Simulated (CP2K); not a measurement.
Two runs for the F K edge of sulfuryl fluoride. Run A: CP2K XAS_TDP, all-electron GAPW, PBEh(45%), aug-cc-pVTZ, TDA, no relativity. Run B differs in one setting.

First lines with a strength over 0.0015. A:

```
                     atom  energy (eV)  states  strength, one atom
F4 (bonded to S), 2 alike       681.98       1              0.0398
                                685.56       1              0.0112
                                686.18       1              0.0049
                                687.06       1              0.0019
                                687.32       1              0.0096
```

B:

```csv
atom,energy (eV),states,"strength, one atom"
"F4 (bonded to S), 2 alike",685.95,1,0.0395
,689.52,1,0.0112
,690.15,1,0.0049
,691.02,1,0.0019
,691.29,1,0.0096
```

**Question.** Which was it: the basis, the functional, scalar relativity switched on, GW2X switched on?

GW2X switched on. GW2X shifts an atom's lines together and keeps their spacings. Against PBEh(45%) in aug-cc-pVTZ, the leading line moves by +3.97 eV, to 685.95 eV.

Run times and hardware (CP2K, core-level spectrum, PBEh(45%), all-electron, F2O2S, 5 atoms, basis aug-cc-pVTZ): 2 runs, 44 to 79 s each, on 2 threads of Arm Neoverse V1, shared host.

[Banner, clock and machine lines of the logs are left out without a mark of their own.]

[Logs are printed without paths, hosts, clocks, repeated set-up lines and the standing remarks that a program may print on its own settings, such as how far it seeks lower states.]

[Hosts, paths, dates, database ids (printed as entryN), source tags and the programs' standing remarks are cut or masked in the printed files.]
